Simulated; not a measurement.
# 1T-VSe2 bilayer (AA) in a perpendicular field, part 3 of 4

What dipole does a perpendicular field induce in the 1T-VSe2 bilayer (AA)? A positive field points along +c.

Plane-wave DFT, PBE-D3(BJ), built-in PAW (the session's first sound run).

So far, work function, upper face (eV): step 3 (atoms held, field 0) 4.99.

## 7. Single point, field -0.3 V/Å

File input.yaml:

```yaml
crystal:
  lattice:
    - [3.2842107759, 0.0, 0.0]
    - [-1.6421053879, 2.8442099633, 0.0]
    - [0.0, 0.0, 27.1929368732]
  atoms:
    - { symbol: Se, position: [0.6666666667, 0.3333333333, 0.3309682967], spin: -0.02 }
    - { symbol: V, position: [0.0, 0.0, 0.389738855], spin: 0.32 }
    - { symbol: Se, position: [0.3333333333, 0.6666666667, 0.4474654128], spin: -0.02 }
    - { symbol: Se, position: [0.6666666667, 0.3333333333, 0.5525345861], spin: 0.02 }
    - { symbol: V, position: [0.0, 0.0, 0.6102611445], spin: -0.32 }
    - { symbol: Se, position: [0.3333333333, 0.6666666667, 0.6690317033], spin: 0.02 }
magnetization:
  spin_polarized: true
kpoints:
  mp_grid: { grid: [18, 18, 1] }
  band_path:
    path: [[0, 0, 0], [0.5, 0, 0], [0.33333333, 0.33333333, 0], [0, 0, 0]]
    npoints: 16
hamiltonian:
  xc: pbe
  dispersion: d3bj
scf:
  occupations: { method: fermi_dirac, width: 0.05 }
  convergence: { dr2_threshold: 1.0e-10 }
efield:
  axis: 3
  dipole_correction: true
  ramp_position: 0.9569
  ramp_width: 0.0862
  amplitude: -0.3
output:
  dos: { projected: true, e_range: [-6, 5] }
  bader: true
  write_potential: true
  write_density: true
  volumetric_format: npy
  elf: true
```

Run with:

```bash
dft run input.yaml --threads 4 --pin off --max-ram 12288MiB --backend cpu --events-out ev --progress --plain --runs-dir out
```

Numbers of over 12 decimals in the logs are rounded to 6 here.

The program printed:

```text
[...]
Crystal: 6 atoms, lattice volume = 254.009 Å³
Basis set: ecut = 420 eV, 5083 PW (Γ)
Bands: 55, of which v1, the nominal top of the filled ones, is band 45 counted from 1 (44 counted from 0)
Symmetry: 6 space group operations
k-points: 37 of 324 (time reversal used)
[...]
Starting moments: Σ|m| = 0.72 μB on 6 of 6 sites
[...]
--- Bader charges: 6 sites ---
  site symbol  charge [e]  shift [e]    m [muB]
     0     Se     -0.6091     0.0007    -0.0177
     1      V      1.2533     0.0016     0.4304
     2     Se     -0.6289     0.0008    -0.0097
     3     Se     -0.6293     0.0009     0.0075
     4      V      1.2520     0.0016    -0.4252
     5     Se     -0.6381     0.0008     0.0170
  estimated error of the sums over rays = 6.8e-4 e
[key lines of the parts left out:]
SCF converged after 16 iterations
Magnetization: 0.0024 μB (45.0012 up, 44.9988 down)
Free energy (F): -27707.641322 eV
Fermi energy:    2.471771 eV
Dipole field:    D = -0.126566 V/Å  (p = -0.177666 e·Å, saw-weighted, corrected)
```

Elapsed: 49 s, on 4 threads of Intel Xeon Platinum 8488C (Sapphire Rapids), shared host; peak memory 1.5 GiB; 3.2 min of CPU time.

The dipole is -0.178 e·Å.

## 8. Response, atoms held

This step: plane-wave DFT, PBE-D3(BJ), built-in PAW; response to a field along the normal, atoms held.

The dipoles give the slope, and the difference of two potentials shows where the field is screened.

Numbers from this step:

```yaml
equivalent_conductor_thickness_p_eps_0ae: 11.47 Å
distance_between_the_outer_atoms: 9.193 Å
```

Dipole of the cell against applied field:

| applied field (V/Å) | dipole of the cell (e·Å) |
| --- | --- |
| -0.300 | -0.178 |
| -0.100 | -0.0592 |
| 0.000 | 9.9e-7 |
| 0.100 | 0.0592 |
| 0.500 | 0.296 |

The total moment by applied field:

| applied field (V/Å) | total moment (μB) |
| --- | --- |
| -0.300 | 0.00239 |
| -0.100 | 8.0e-4 |
| 0.000 | -1.4e-7 |
| 0.100 | -7.9e-4 |
| 0.500 | -0.00416 |

Local field over the applied field, running mean. From the potentials at -0.1 and 0.1 V/Å; running mean over 2.5 Å. Table of local field over applied field by z:

| z (Å) | local field over applied field |
| --- | --- |
| 5 | 0.995 |
| 6 | 0.960 |
| 7 | 0.782 |
| 8 | 0.444 |
| 9 | 0.131 |
| 10 | 0.0270 |
| 11 | 0.0136 |
| 12 | 0.00663 |
| 13 | 0.00239 |
| 14 | 0.00240 |
| 15 | 0.00526 |
| 16 | 0.0146 |
| 17 | 0.0209 |
| 18 | 0.0946 |
| 19 | 0.376 |
| 20 | 0.723 |
| 21 | 0.942 |
| 22 | 0.992 |
| 23 | 0.999 |

Electrons, planar mean, per unit field. Induced electron density against z:

| z (Å) | induced electron density (e/Å³ per V/Å) |
| --- | --- |
| 4.5 | 7.6e-6 |
| 5.0 | 2.3e-5 |
| 5.5 | 6.8e-5 |
| 6.0 | 1.9e-4 |
| 6.5 | 5.1e-4 |
| 7.0 | 0.00127 |
| 7.5 | 0.00268 |
| 8.0 | 0.00354 |
| 8.5 | 0.00156 |
| 9.0 | 7.6e-4 |
| 9.5 | 7.1e-4 |
| 10.0 | -6.0e-4 |
| 10.5 | 2.2e-4 |
| 11.0 | -6.0e-5 |
| 11.5 | 2.0e-4 |
| 12.0 | 5.2e-5 |
| 12.5 | -2.8e-5 |
| 13.0 | -7.7e-5 |
| 13.5 | -1.9e-5 |
| 14.0 | 6.7e-5 |
| 14.5 | 4.9e-5 |
| 15.0 | -1.8e-5 |
| 15.5 | -1.2e-4 |
| 16.0 | -2.1e-4 |
| 16.5 | -3.9e-4 |
| 17.0 | 8.7e-4 |
| 17.5 | -2.4e-4 |
| 18.0 | -7.9e-4 |
| 18.5 | -9.9e-4 |
| 19.0 | -0.00306 |
| 19.5 | -0.00324 |
| 20.0 | -0.00174 |
| 20.5 | -7.3e-4 |
| 21.0 | -2.8e-4 |
| 21.5 | -1.0e-4 |
| 22.0 | -3.5e-5 |
| 22.5 | -1.2e-5 |
| 23.0 | -3.8e-6 |

By hand: between -0.1 and 0.1 V/Å the dipole changes by 0.1184 e·Å, a slope of 0.5921 e·Å²/V. A perfect conductor of thickness t has p = ε₀AEt, so t = 180.95 × 0.5921 / 9.341 = 11.47 Å (e/ε₀ = 180.95 V·Å, A in Å²).

The induced dipole is that of a conductor 11.47 Å thick.

## 9. Field on, atoms free, field 0.1 V/Å

This step: plane-wave DFT, PBE-D3(BJ), built-in PAW.

Now the atoms may follow the field. A weak field makes forces of meV/Å to tens of meV/Å, so the force tolerance is set well below the usual one.

input.yaml, the sections that differ from step 7:

```yaml
kpoints:
  mp_grid: { grid: [12, 12, 1] }
efield:
  axis: 3
  dipole_correction: true
  ramp_position: 0.9595
  ramp_width: 0.0809
  amplitude: 0.1
relax:
  f_tol: 0.001
  max_steps: 60
output:
  write_potential: true
  write_density: true
  volumetric_format: npy
# crystal, magnetization, hamiltonian, scf: as in step 7
```

The program printed:

```text
[...]
Crystal: 6 atoms, lattice volume = 254.009 Å³
Basis set: ecut = 420 eV, 5083 PW (Γ), exchange–correlation on 48×48×384 points (8 copies of the dense FFT grid, shifted against one another)
Bands: 55, of which v1, the nominal top of the filled ones, is band 45 counted from 1 (44 counted from 0)
Symmetry: 6 space group operations
k-points: 19 of 144 (time reversal used)
[...]
Starting moments: Σ|m| = 0.72 μB on 6 of 6 sites
[...]
SCF iter   1: F=—  HF=-27705.830922 eV  |F-HF|=—  |Δ(HF+E_count)|=         —  Δρ=1.23e-2 (↑1.23e-2 ↓1.23e-2)  dr2=2.93e0  dr2_m=6.13e-3  M=-0.000 μB ∫|m|=0.627 μB  β_m=0.30  ethr=3.10e-3  p=0.060 e·Å  D=4.28e-2 V/Å  ΔV_dip=-1.17 eV  dr2_dipole=1.80e-5  V_vac-E_F(+/−)=6.19/4.93 eV  ⟨swp⟩=8.5  Hψ=8438  notcnv=0  defer=12
[...]
SCF iter  38: F=-27707.610585 eV  HF=-27707.610585 eV  |F-HF|=7.64e-11  |Δ(HF+E_count)|=  3.53e-10  Δρ=3.66e-8 (↑3.66e-8 ↓2.82e-8)  dr2=6.30e-12  dr2_m=1.73e-12  M=-0.021 μB ∫|m|=0.893 μB  ethr=1.00e-12  p=0.059 e·Å  D=4.23e-2 V/Å  ΔV_dip=-1.15 eV  dr2_dipole=4.84e-13  V_vac-E_F(+/−)=5.61/4.32 eV  ⟨swp⟩=5.2  Hψ=9106  notcnv=0
SCF 1 converged in 38 iterations: F = -27707.610585 eV  dr2 = 6.30e-12
[...]
relax step   1: F+E_penalty+E_count = -27707.61058485 eV  Δ(F+E_penalty+E_count) = +0.000e0 eV  max|allowed force component| = 2.249e-3 eV/Å  Δτ_max = 0.0000 Å  (38 SCF iters, accepted)
[...]
SCF iter  22: F=-27707.610582 eV  HF=-27707.610582 eV  |F-HF|=1.16e-10  |Δ(HF+E_count)|=  2.73e-10  Δρ=1.47e-7 (↑1.47e-7 ↓1.42e-7)  dr2=7.20e-12  dr2_m=4.74e-11  M=-0.022 μB ∫|m|=0.894 μB  ethr=1.00e-12  p=0.059 e·Å  D=4.23e-2 V/Å  ΔV_dip=-1.15 eV  dr2_dipole=1.00e-15  V_vac-E_F(+/−)=5.61/4.32 eV  ⟨swp⟩=5.8  Hψ=11387  notcnv=0
at 2 of the mixer's solves, the last at iteration 6, it left a direction of its history that read negative out of its fit and stepped the other way along it
SCF 2 converged in 22 iterations: F = -27707.610582 eV  dr2 = 7.20e-12
relax step   2: F+E_penalty+E_count = -27707.61058221 eV  Δ(F+E_penalty+E_count) = +2.640e-6 eV  max|allowed force component| = 3.633e-3 eV/Å  Δτ_max = 0.0027 Å  (22 SCF iters, rejected (line search))
SCF iter   1: F=—  HF=-27707.610585 eV  |F-HF|=—  |Δ(HF+E_count)|=         —  Δρ=5.63e-5 (↑5.63e-5 ↓5.54e-5)  dr2=2.64e-5  dr2_m=4.43e-7  M=-0.022 μB ∫|m|=0.894 μB  β_m=1.00  ethr=3.07e-7  p=0.059 e·Å  D=4.23e-2 V/Å  ΔV_dip=-1.15 eV  dr2_dipole=1.61e-8  V_vac-E_F(+/−)=5.61/4.32 eV  ⟨swp⟩=2.1  Hψ=3542  notcnv=0  defer=38
[...]
SCF iter  23: F=-27707.610586 eV  HF=-27707.610586 eV  |F-HF|=0.00e0  |Δ(HF+E_count)|=  2.55e-11  Δρ=1.22e-7 (↑1.22e-7 ↓7.25e-8)  dr2=5.79e-11  dr2_m=2.11e-11  M=-0.022 μB ∫|m|=0.894 μB  ethr=1.00e-12  p=0.059 e·Å  D=4.23e-2 V/Å  ΔV_dip=-1.15 eV  dr2_dipole=1.37e-11  V_vac-E_F(+/−)=5.61/4.32 eV  ⟨swp⟩=5.0  Hψ=9005  notcnv=0
[...]
SCF 3 converged in 23 iterations: F = -27707.610586 eV  dr2 = 5.79e-11
relax step   3: F+E_penalty+E_count = -27707.61058581 eV  Δ(F+E_penalty+E_count) = -9.651e-7 eV  max|allowed force component| = 1.312e-3 eV/Å  Δτ_max = 0.0009 Å  (23 SCF iters, accepted)
SCF iter   1: F=—  HF=-27707.610586 eV  |F-HF|=—  |Δ(HF+E_count)|=         —  Δρ=3.51e-6 (↑2.62e-6 ↓3.51e-6)  dr2=4.64e-7  dr2_m=2.75e-9  M=-0.022 μB ∫|m|=0.894 μB  β_m=1.00  ethr=1.00e-9  p=0.059 e·Å  D=4.23e-2 V/Å  ΔV_dip=-1.15 eV  dr2_dipole=1.78e-7  V_vac-E_F(+/−)=5.61/4.32 eV  ⟨swp⟩=2.0  Hψ=3444  notcnv=0  defer=38
[...]
SCF iter  22: F=-27707.610586 eV  HF=-27707.610586 eV  |F-HF|=5.09e-11  |Δ(HF+E_count)|=  5.09e-11  Δρ=7.35e-8 (↑7.35e-8 ↓7.35e-8)  dr2=7.84e-11  dr2_m=9.92e-12  M=-0.022 μB ∫|m|=0.894 μB  ethr=1.00e-12  p=0.059 e·Å  D=4.23e-2 V/Å  ΔV_dip=-1.15 eV  dr2_dipole=2.16e-11  V_vac-E_F(+/−)=5.61/4.32 eV  ⟨swp⟩=5.4  Hψ=9132  notcnv=0
[...]
SCF 4 converged in 22 iterations: F = -27707.610586 eV  dr2 = 7.84e-11
relax step   4: F+E_penalty+E_count = -27707.61058590 eV  Δ(F+E_penalty+E_count) = -8.893e-8 eV  max|allowed force component| = 9.174e-4 eV/Å  Δτ_max = 0.0002 Å  (22 SCF iters, accepted)
[...]
the band table was solved once a step of the walk had ended and its energy, with any forces and stress, was formed, with the checks that follow a solve (10036 applications of the Hamiltonian). They found nothing against the state; the energy, forces and stress were not computed again (output.eigenvalues in the input reference)
[...]
SCF converged after 22 iterations
Stability not checked: this state was not tested for a lower state beside it, because the mixer in use, unlike msr1, does not test its closes by its own steps (another_mixer; see scf.mixing.algorithm and scf.lower_state_search)
Magnetization: -0.0218 μB (44.9891 up, 45.0109 down)
Absolute magnetization: 0.8893 μB (∫|ρ↑−ρ↓|, with the PAW one-centre terms)
[...]
Per-site moments (μB) at R_I (Å): [(-0.023048, 1.022875), (0.306343, 1.015429), (-0.017399, 1.015429), (0.018285, 1.015455), (-0.326348, 1.015455), (0.023839, 1.022940)]
Free energy (F): -27707.610586 eV
[...]
Internal energy: -27707.573365 eV  (E = F + TS)
E sigma→0 (E₀):  -27707.591975 eV
Entropy (-TS):   -0.037221 eV (-6.204 meV/atom)
Fermi energy:    2.466751 eV
Dipole field:    D = 0.042283 V/Å  (p = 0.059354 e·Å, saw-weighted, corrected)
Work function:   not extracted (applied field tilts the vacuum); planar V_es + V_field profile in the machine report
[...]
--- Forces (eV/Å), atoms counted from 1 ---
  atom   1  Se    -0.00000000    -0.00000000     0.00033322
  atom   2  V      0.00000000    -0.00000000    -0.00022240
  atom   3  Se     0.00000000    -0.00000000    -0.00010899
  atom   4  Se    -0.00000000    -0.00000000    -0.00064309
  atom   5  V      0.00000000     0.00000000    -0.00027583
  atom   6  Se     0.00000000     0.00000000     0.00091749
  max |Σ_I F_I| component: 3.80e-7 eV/Å
--- Band table (eV; the first three rows and the last of 38) ---
  k-point 0 ↑: bands = [... 41 lower, 2.2478, 2.2827, 2.5935, 2.5935, 2.9888, 3.3916, 3.3916, 3.5230, ... 6 higher]
  k-point 1 ↑: bands = [... 41 lower, 2.0500, 2.0514, 2.2799, 2.3261, 2.7323, 3.3530, 3.5405, 3.6258, ... 6 higher]
  k-point 2 ↑: bands = [... 41 lower, 1.4244, 1.6961, 1.9099, 2.1775, 2.5565, 3.2666, 3.6498, 3.7071, ... 6 higher]
  k-point 18 ↓: bands = [... 41 lower, -0.4536, -0.2338, -0.2251, 3.1152, 3.1514, 3.1897, 3.5117, 3.5447, ... 6 higher]
--- Relaxed structure (4 steps of the walk, 3 accepted, 0 SCFs on fresh bases) ---
  F+E_penalty+E_count = -27707.61058590 eV   max|allowed force component| = 9.174e-4 eV/Å
  atoms:
    - { symbol: Se, position: [0.666667, 0.333333, 0.330945] }
    - { symbol: V, position: [0, 0, 0.389710] }
    - { symbol: Se, position: [0.333333, 0.666667, 0.447439] }
    - { symbol: Se, position: [0.666667, 0.333333, 0.552555] }
    - { symbol: V, position: [0, 0, 0.610288] }
    - { symbol: Se, position: [0.333333, 0.666667, 0.669062] }
```

Elapsed: 75 s, on 4 threads; peak memory 1 GiB; 4.9 min of CPU time.

No atom moved by 0.005 Å in the relaxation.

Numbers from this step:

```
energy at zero smearing : -27707.5920 eV
total moment            : -0.02176 μB
site moments            : -0.02305, 0.3063, -0.01740, 0.01828, -0.3263, 0.02384 μB
dipole along the normal : 0.05935 e·Å
```

The relaxation took 4 steps and lowered the energy by 1.1e-6 eV; the largest force on the free atoms ends at 9.2e-4 eV/Å.

The dipole is 0.0594 e·Å.

## 10. Field on, atoms free, field -0.1 V/Å

The opposite sign, again from the field-free geometry; the difference of the two cancels what relaxes without a field.

Changes to input.yaml since step 9:

```diff
@@ -27,3 +27,3 @@
   ramp_width: 0.0809
-  amplitude: 0.1
+  amplitude: -0.1
 relax:
```

The program printed:

```text
[...]
Crystal: 6 atoms, lattice volume = 254.009 Å³
Basis set: ecut = 420 eV, 5083 PW (Γ), exchange–correlation on 48×48×384 points (8 copies of the dense FFT grid, shifted against one another)
Bands: 55, of which v1, the nominal top of the filled ones, is band 45 counted from 1 (44 counted from 0)
Symmetry: 6 space group operations
[...]
F+E_penalty+E_count = -27707.61058590 eV   max|allowed force component| = 9.192e-4 eV/Å
  atoms:
    - { symbol: Se, position: [0.666667, 0.333333, 0.330938] }
    - { symbol: V, position: [0, 0, 0.389712] }
    - { symbol: Se, position: [0.333333, 0.666667, 0.447445] }
    - { symbol: Se, position: [0.666667, 0.333333, 0.552561] }
    - { symbol: V, position: [0, 0, 0.610290] }
    - { symbol: Se, position: [0.333333, 0.666667, 0.669055] }
[key lines of the parts left out:]
SCF converged after 21 iterations
Magnetization: 0.0217 μB (45.0109 up, 44.9891 down)
Free energy (F): -27707.610586 eV
Fermi energy:    2.466588 eV
Dipole field:    D = -0.042289 V/Å  (p = -0.059363 e·Å, saw-weighted, corrected)
```

It took 2.6 min on 4 threads; peak memory 1.7 GiB; 10 min of CPU time.

Hardly anything moved in the relaxation; the energy changed by under 0.2 meV an atom.

Numbers from this step:

| Item | Value |
| --- | --- |
| total moment | 0.02174 μB |
| site moments | -0.02384, 0.3263, -0.01828, 0.01740, -0.3063, 0.02305 μB |
| dipole along the normal | -0.05936 e·Å |

The relaxation took 4 steps and lowered the energy by 1.1e-6 eV; the largest force on the free atoms ends at 9.2e-4 eV/Å.

The dipole is -0.0594 e·Å.

## 11. Response, atoms relaxed

This step: plane-wave DFT, PBE-D3(BJ), built-in PAW; response to a field along the normal, atoms relaxed.

The same analysis on the two relaxed runs holds the ionic part too; their mesh is coarser, so small differences from the held value can come from that.

This step gave:

```yaml
equivalent_conductor_thickness_p_eps_0ae: 11.50 Å
distance_between_the_outer_atoms: 9.194 Å
```

Table of dipole of the cell by applied field:

| applied field (V/Å) | dipole of the cell (e·Å) |
| --- | --- |
| -0.1000 | -0.0594 |
| 0.1000 | 0.0594 |

Total moment against applied field:

| applied field (V/Å) | total moment (μB) |
| --- | --- |
| -0.1000 | 0.0217 |
| 0.1000 | -0.0218 |

Local field over the applied field, running mean. From the potentials at -0.1 and 0.1 V/Å; running mean over 2.5 Å. Local field over applied field against z:

| z (Å) | local field over applied field |
| --- | --- |
| 5 | 0.995 |
| 6 | 0.960 |
| 7 | 0.787 |
| 8 | 0.443 |
| 9 | 0.127 |
| 10 | 0.0245 |
| 11 | 0.0184 |
| 12 | 0.00604 |
| 13 | -0.00947 |
| 14 | -0.00931 |
| 15 | 0.00201 |
| 16 | 0.0192 |
| 17 | 0.0188 |
| 18 | 0.0898 |
| 19 | 0.374 |
| 20 | 0.726 |
| 21 | 0.942 |
| 22 | 0.992 |
| 23 | 0.999 |

Electrons, planar mean, per unit field. Induced electron density against z:

z (Å), induced electron density (e/Å³ per V/Å) and a bar from the least value:
```
      4.5    0.00001 ##################
      5.0    0.00002 ##################
      5.5    0.00007 ##################
      6.0    0.00019 ###################
      6.5    0.00051 ####################
      7.0    0.00125 #######################
      7.5    0.00259 ############################
      8.0    0.00319 ##############################
      8.5   -0.00043 ################
      9.0    0.00080 #####################
      9.5    0.00277 ############################
     10.0    0.00019 ###################
     10.5    0.00041 ####################
     11.0   -0.00036 #################
     11.5    0.00089 #####################
     12.0    0.00272 ############################
     12.5   -0.00276 ########
     13.0   -0.00038 #################
     13.5   -0.00005 ##################
     14.0    0.00023 ###################
     14.5    0.00139 #######################
     15.0    0.00051 ####################
     15.5   -0.00186 ###########
     16.0   -0.00019 #################
     16.5   -0.00011 ##################
     17.0    0.00000 ##################
     17.5   -0.00122 #############
     18.0   -0.00477 
     18.5    0.00274 ############################
     19.0   -0.00251 #########
     19.5   -0.00307 ######
     20.0   -0.00171 ############
     20.5   -0.00073 ###############
     21.0   -0.00028 #################
     21.5   -0.00010 ##################
     22.0   -0.00004 ##################
     22.5   -0.00001 ##################
     23.0    0.00000 ##################
```

The induced dipole is that of a conductor 11.50 Å thick.

(Part 3 of 4 ends here.)

[Logs are printed without paths, hosts, clocks, repeated set-up lines and the standing remarks that a program may print on its own settings, such as how far it seeks lower states.]

[Hosts, paths, dates, database ids (printed as entryN), source tags and the programs' standing remarks are cut or masked in the printed files.]

[Maps of the electrostatic potential energy from the program leave out the sawtooth potential of an applied field or a dipole correction, so their vacuum need not be flat; planar profiles and work functions include it.]
